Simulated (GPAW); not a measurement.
Computed results, one entry a study.

```
Ballistic transport through a W chain with one Na atom in line, cheap and dear
1.0
     9.00000    0.00000    0.00000
     0.00000    9.00000    0.00000
     0.00000    0.00000   34.54260
W Na
14 1
Direct
  0.50000 0.50000 0.03257
  0.50000 0.50000 0.09771
  0.50000 0.50000 0.16284
  0.50000 0.50000 0.22798
  0.50000 0.50000 0.29312
  0.50000 0.50000 0.35825
  0.50000 0.50000 0.42339
  0.50000 0.50000 0.57661
  0.50000 0.50000 0.64175
  0.50000 0.50000 0.70688
  0.50000 0.50000 0.77202
  0.50000 0.50000 0.83716
  0.50000 0.50000 0.90229
  0.50000 0.50000 0.96743
  0.50000 0.50000 0.50000
# method: GPAW LCAO, PAW setups; Landauer transmission from Green's functions with principal layers (ASE), zero bias (and 1 further level or step)
# program: GPAW 26.7.0
# settings of one run: DZP basis, PBE, grid spacing 0.2 Å, smearing width 0.1 eV, energies (-2, 2, 0.05) eV, broadening 0.0001 eV, 1×1×3 SCF mesh, 10 k-points along the leads, period 11.25 Å, temperature 300 K, bias (0.1, 0.2, 0.5, 1, 1.5, 2) V
# cost: 6 runs, 23 min in all on 1 thread of Arm Neoverse N1, shared host (the runs of this entry)
# notes: The geometry was built from estimated bond lengths and not relaxed, so the numbers describe this model structure. The run had no spin polarisation, so a magnetic state, which chains and small molecules with open shells often have, wasn’t tested. Spin-orbit coupling is left out, which matters for the heavy atoms here. The currents use the zero-bias T(E) throughout, which holds only while the bias is small against the distance to the nearest feature.
# conductance: 0.473 G₀
# transmission at the Fermi level, mean of the spins: 0.472
```

[Logs are printed without paths, hosts, clocks, repeated set-up lines and the standing remarks that a program may print on its own settings, such as how far it seeks lower states.]

[Hosts, paths, dates, database ids (printed as entryN), source tags and the programs' standing remarks are cut or masked in the printed files.]
